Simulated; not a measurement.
# Te2W (2H monolayer): band gap by G0W0 on PBEsol

Wanted: the gap of Te2W (2H monolayer) with a many-body correction, and the time that it takes.

Main program and level: unnamed code; PBEsol, then G0W0 on it, plane waves, PAW.

**1. Set-up**

The cell holds 3 atoms: 1 W and 2 Te. Its edges and angles: a = 3.450 Å, b = 3.450 Å, c = 30.500 Å, α = 90.0°, β = 90.0°, γ = 120.0°. Vacuum lies along c.

The structure was relaxed with PBEsol-D3(BJ). The runs that relaxed it are not among those shown. Spin-orbit coupling is left out unless a step names it. The default PAW set here is soft_2. Its files were made with PBE. The Coulomb interaction is cut off across the vacuum.

**2. Bands along the symmetry lines**

Levels along a band path and on the mesh show where this functional puts the band edges.

This step: DFT, PBEsol, plane waves, PAW.

Input file input.yaml:

```yaml
crystal:
  lattice:
    - [3.4502284554, 0.0, 0.0]
    - [-1.7251142277, 2.9879854912, 0.0]
    - [0.0, 0.0, 30.5]
  atoms:
    - { symbol: W, position: [0.3333333333, 0.6666666667, 0.5] }
    - { symbol: Te, position: [0.6666666667, 0.3333333333, 0.5597793862] }
    - { symbol: Te, position: [0.6666666667, 0.3333333333, 0.4402206138] }
  periodic: [true, true, false]
kpoints:
  mp_grid: { grid: [6, 6, 1] }
  band_path:
    path:
      - [0, 0, 0]
      - [0.5, 0, 0]
      - [0.3333333333333, 0.3333333333333, 0]
      - [0, 0, 0]
    npoints: 10
hamiltonian:
  xc: pbesol
scf:
  occupations: { method: fermi_dirac, width: 0.02 }
  n_extra_bands: 5
output:
  eigenvalues: true
  write_density: true
  write_potential: true
  elf: true
  volumetric_format: npy
```

Command:

```
$ dft run input.yaml --threads 3 --pin off --max-ram 92160MiB --backend cuda --events-out ev --progress --plain --runs-dir out --devices 1 --max-vram 13GiB
```

Numbers of over 12 decimals in the logs are rounded to 6 here.

The program printed:

```text
scf.n_extra_bands = 5 over 23 filled bands (N_el = 46.0): the run solves 28 bands
GPUs: using 1 of 1 available (devices: 1).
Engine: dft, x86_64-unknown-linux-gnu
Pseudopotentials: kind: paw
Pseudopotential: W, paw, valence charge 14, recommended cutoff 420 eV (normal), W.paw
Pseudopotential: Te, paw, valence charge 16, recommended cutoff 420 eV (normal), Te.paw
Functional definition: PBEsol
  exchange = pbesol_x
  correlation = pbesol_c
device memory: the entry about to start is reckoned to put 4.3 GiB on a device that reports 47.7 GiB free (of which the cap on the GPU budget leaves the run 13.0 GiB)
GPU FFT provider: cuFFT
GPU libraries: cuBLAS 13.8.2, cuFFT 12.4.0, cuSOLVER 12.3.4
Crystal: 3 atoms, lattice volume = 314.432 Å³
Basis set: ecut = 420 eV, 6089 PW (Γ)
Bands: 28, of which v1, the nominal top of the filled ones, is band 23 counted from 1 (22 counted from 0)
Symmetry: 12 space group operations
Space group: P-6m2 (ITA 187), of the structure as read, at distance tolerance 6.8e-5 Å
k-points: 7 of 36 (time reversal used)
Non-local potential: W, projectors of the file, l = 0: 3, l = 1: 2, l = 2: 2, l = 3: 1
Non-local potential: Te, projectors of the file, l = 0: 2, l = 1: 2, l = 2: 2, l = 3: 2
PAW form: soft (Blöchl's): semilocal exchange-correlation on the pseudo side does not see the compensation charge
PAW frozen core: W, regenerated for the run's functional, and the local potential with it (the file was generated under x = pbe(κ = 0.804, μ = 0.219515), c = pbe(β = 0.066725))
PAW frozen core: Te, regenerated for the run's functional, and the local potential with it (the file was generated under x = pbe(κ = 0.804, μ = 0.219515), c = pbe(β = 0.066725))
PAW one-centre angular grid: W, 590 points (default); XC on 64 Gauss nodes
PAW one-centre angular grid: Te, 590 points (default); XC on 64 Gauss nodes
Initial density: superposition of atomic densities (neutral atoms: chi_scale 0, normalization atom), corrected by the library's trained network
Initial wavefunctions: pseudopotential atomic-orbital guess
GPU buffer pool allocated for 124416 grid points (all kernels)
GPU transforms: local potential and band sums: pruned to the plane-wave sphere, on 24×24×216
Functional: x = pbesol(κ = 0.804, μ = 0.123457), c = pbesol(β = 0.046)
SCF iter   1: F=—  HF=-24059.759829 eV  |F-HF|=—  |Δ(HF+E_count)|=         —  Δρ=2.53e-3  dr2=1.75e-2  ethr=1.77e-3  ⟨swp⟩=16.6  Hψ=1505  notcnv=0
preconditioner: auto → Resta (q_TF=auto, 1.980 Å⁻¹)  ε∞=2.3  [insulator: Δε(μ)=1.347 eV  Ē_g=7.784 eV  σ=0.020 eV  W_gap=1.00  n_scr=18 (ndim 8)  ℏωp=8.9 eV  f_vac=0.745  D(μ)=0.00/eV (n_scr^D=0)  ε∞_Penn≈2.3  vacuum switching on, ρ_ref=4.4e-3 e/Å³]
SCF iter   2: F=—  HF=-24059.761639 eV  |F-HF|=—  |Δ(HF+E_count)|=   1.81e-3  Δρ=1.49e-3  dr2=8.48e-3  ethr=3.80e-5  ⟨swp⟩=4.6  Hψ=543  notcnv=0  defer=7
SCF iter   3: F=—  HF=-24059.763606 eV  |F-HF|=—  |Δ(HF+E_count)|=   1.97e-3  Δρ=1.03e-3  dr2=1.15e-2  ethr=1.84e-5  ⟨swp⟩=3.9  Hψ=410  notcnv=0  defer=7
SCF iter   4: F=—  HF=-24059.763037 eV  |F-HF|=—  |Δ(HF+E_count)|=   5.69e-4  Δρ=1.81e-4  dr2=1.12e-4  ethr=1.84e-5  ⟨swp⟩=2.9  Hψ=300  notcnv=0  defer=7
SCF iter   5: F=—  HF=-24059.762861 eV  |F-HF|=—  |Δ(HF+E_count)|=   1.76e-4  Δρ=5.64e-5  dr2=4.41e-5  ethr=2.42e-7  ⟨swp⟩=3.9  Hψ=456  notcnv=0  defer=7
SCF iter   6: F=—  HF=-24059.763287 eV  |F-HF|=—  |Δ(HF+E_count)|=   4.27e-4  Δρ=2.51e-5  dr2=6.48e-6  ethr=9.59e-8  ⟨swp⟩=3.7  Hψ=323  notcnv=0  defer=7
SCF iter   7: F=—  HF=-24059.763289 eV  |F-HF|=—  |Δ(HF+E_count)|=   2.12e-6  Δρ=6.71e-6  dr2=1.47e-7  ethr=1.41e-8  ⟨swp⟩=3.6  Hψ=382  notcnv=0  defer=7
SCF iter   8: F=-24059.763290 eV  HF=-24059.763290 eV  |F-HF|=8.28e-9  |Δ(HF+E_count)|=   2.59e-7  Δρ=1.66e-6  dr2=9.40e-9  ethr=2.17e-10  ⟨swp⟩=15.1  Hψ=908  notcnv=0
SCF 1 converged in 8 iterations: F = -24059.763290 eV  dr2 = 9.40e-9
  greatest PAW one-centre occupation: 1.000 electrons in one spin orbital (limit 2), on the W atom at site 0 (counted from 0), in its partial waves of l = 0
device memory: the entry about to start is reckoned to put 2.7 GiB on a device that reports 47.0 GiB free (of which the cap on the GPU budget leaves the run 13.0 GiB)
NSCF: frozen V_eff on 31 k-points, pencils in batches of 32, up to order 124
WARN: The output density's exchange-correlation potential varies sharply where the density is thin. Do not read a vacuum level from v_tot or v_xc, or from such a field of the output density. On a cell that repeats whose density bears no net charge and no dipole along the vacuum's axis use v_es (v_loc + v_h of the components); under efield.dipole_correction with no amplitude use v_es + v_field, which holds any externa [...]
SCF converged after 8 iterations
Free energy (F): -24059.763290 eV
Harris-Foulkes:  -24059.763290 eV  (|F-HF|=8.28e-9)
Internal energy: -24059.763290 eV  (E = F + TS)
E sigma→0 (E₀):  -24059.763290 eV
Fermi energy:    -4.066130 eV
--- Per-component energies (eV) ---
  E_band       = -1406.542458
  E_kinetic    = 816.489104
  E_local      = -110222.744632  (includes V_loc(G=0)·N_el)
  E_nonlocal   = -610.703041
  E_hartree    = 54974.582190
  E_xc         = -513.366074
  E_vxc        = -448.863898  (∫ρ·V_xc dr)
  E_paw        = -17607.000071  (= ΣΔE_a)
  E_vpaw       = -889.891944  (= ΣTr[D̂ρ^β])
  E_aug_tail   = -0.000432  (compensation charges beyond the density's cutoff)
  E_ewald      = 49102.008244
  E_core_change = 0.971423  (= ΣΔE_core)
  E_smearing   = -0.000000  (= −TS)
  E_closure    = 0.000000  (closes the sum)
  Σ components = -24059.763290   (vs F -24059.763290, Δ=0.00e0)
--- Band table (eV; the first three rows and the last of 7) ---
  k-point 0: bands = [... 19 lower, -6.4305, -5.4698, -5.4671, -5.4671, -1.2941 (-1.2941°), -1.2941 (-1.2941°), -1.0076, -1.0076, ... 1 higher]
  k-point 1: bands = [... 19 lower, -6.0706, -6.0056, -5.7495, -5.5057, -2.6436, -2.1911, -1.7475, -0.9330, ... 1 higher]
  k-point 2: bands = [... 19 lower, -6.8172, -6.5243, -5.9909, -5.3234, -3.0849, -2.5820, -1.7536, -0.5961, ... 1 higher]
  k-point 6: bands = [... 19 lower, -8.1287, -7.9198, -6.7115, -4.7129, -3.3569, -2.7494, -1.6105, -0.5224, ... 1 higher]
  ° read free of the cell's end (the report's vacuum.weakly_bound_levels)
```

Elapsed: 6.1 s, on 1 × NVIDIA H100 80GB HBM3 (shared by 6 runs) with 3 threads of AMD EPYC 7R13 (Zen 3), shared host; peak memory 1 GiB; 7.9 s of CPU time.

In the SCF lines HF is the Harris–Foulkes energy and dr2 the Hartree energy of the density residual, in eV; the loop may stop once dr2 is under the threshold and the program's other checks hold. Hψ counts applications of the Hamiltonian.

This step gave:

| Item | Value |
| --- | --- |
| filled bands | 23 |
| gap | 1.267 eV |
| valence top at | K |
| conduction bottom at | k = (0.200, 0.200, 0.000) |
| least direct gap | 1.356 eV |
| cell height | 30.50 Å |
| thickness between outer atoms | 3.647 Å |
| ionisation potential (top face) | 4.713 eV |
| electron affinity (top face) | 3.446 eV |

Over mesh and path the gap is 1.267 eV, from k = (0.333, 0.333, 0.000) to k = (0.200, 0.200, 0.000). The least direct gap found is 1.356 eV, at k = (0.333, 0.333, 0.000). On the 6×6×1 mesh alone the same run gives 1.317 eV, so that mesh misses an edge of PBEsol: 1.317 − 1.267 = +0.050 eV. The program's warnings for this run: xc potential rough in thin density.

The electronic bands at the labelled points (eV, zero at the top of the highest nominally filled band):

```
  point  band 20  band 21  band 22  band 23  band 24  band 25  band 26  band 27
      Γ    -1.72    -0.76    -0.75    -0.75     3.42     3.42     3.71     3.71
halfway    -1.73    -1.50    -1.03    -0.98     1.58     2.46     2.57     4.00
      M    -2.44    -1.97    -1.06    -0.29     2.03     2.18     3.14     3.52
halfway    -3.00    -2.49    -1.93    -0.30     1.85     2.56     2.63     3.65
      K    -3.42    -3.21    -2.00     0.00     1.36     1.96     3.10     4.19
halfway    -2.75    -1.73    -1.07    -0.57     1.32     2.15     2.29     3.89
      Γ    -1.72    -0.76    -0.75    -0.75     3.42     3.42     3.71     3.71
```

Valence density in the ca plane at fractional y = 0.333, with atoms of Te within 0.2 Å of it. It is the smooth field of the valence electrons, not physical close to the nuclei.

Ten steps, logarithmic in the rise over the least value, from '0' (0 e/Å³) to '9' (14 e/Å³), each cell a mean:
```
00000000000000001234433222233443210000000000
00000000000000002358863222236885310000000000
00000000000000012479974211248997421000000000
00000000000000012379974211247997321000000000
00000000000000001246643222234664210000000000
00000000000000001123332222223332100000000000
00000000000000000011222233222211000000000000
00000000000000000011112233221111000000000000
00000000000000000112222222222221100000000000
```
Columns run along c (16.0 Å, from fractional 0.21 to 0.73 of the cell), rows up along a (3.5 Å). Atoms in or near the plane, at fractional coordinates: Te at (0.56, 0.67), Te at (0.44, 0.67).

Electrostatic potential energy in the ca plane at fractional y = 0.333, with atoms of Te within 0.2 Å of it. With pseudopotentials it is smooth inside the atoms' cores, unlike the true potential.

Values in eV, 5 rows by 16 columns, each cell a mean:
```
  0   0   0   0   0  -1 -13 -14  -9  -7 -15 -14  -2   0   0   0
  0   0   0   0   0  -2  -8   8 -12  -8   2  -4  -3   0   0   0
  0   0   0   0   0  -1 -13 -12  -9  -7 -14 -14  -2   0   0   0
  0   0   0   0   0   0  -4  -7 -10 -11  -7  -5  -1   0   0   0
  0   0   0   0   0   0  -3  -6 -10 -11  -6  -4  -1   0   0   0
```
Columns run along c (16.0 Å, from fractional 0.21 to 0.73 of the cell; values clipped at the 3rd and 97th percentile), rows up along a (3.5 Å). Atoms in or near the plane, at fractional coordinates: Te at (0.56, 0.67), Te at (0.44, 0.67).

[end of part 1 of 2]

[Paths, hosts, dates, memory and timing lines, banners, echoed tables and standing remarks are left out of the program output.]

[Logs are printed without paths, hosts, clocks, repeated set-up lines and the standing remarks that a program may print on its own settings, such as how far it seeks lower states.]

[Runs of the session that timed out or met a known fault of the program may be left out.]

[Cells called generated may have been cut or substituted from an entry of the Crystallography Open Database or the Materials Project.]

[Hosts, paths, dates, database ids (printed as entryN), source tags and the programs' standing remarks are cut or masked in the printed files.]
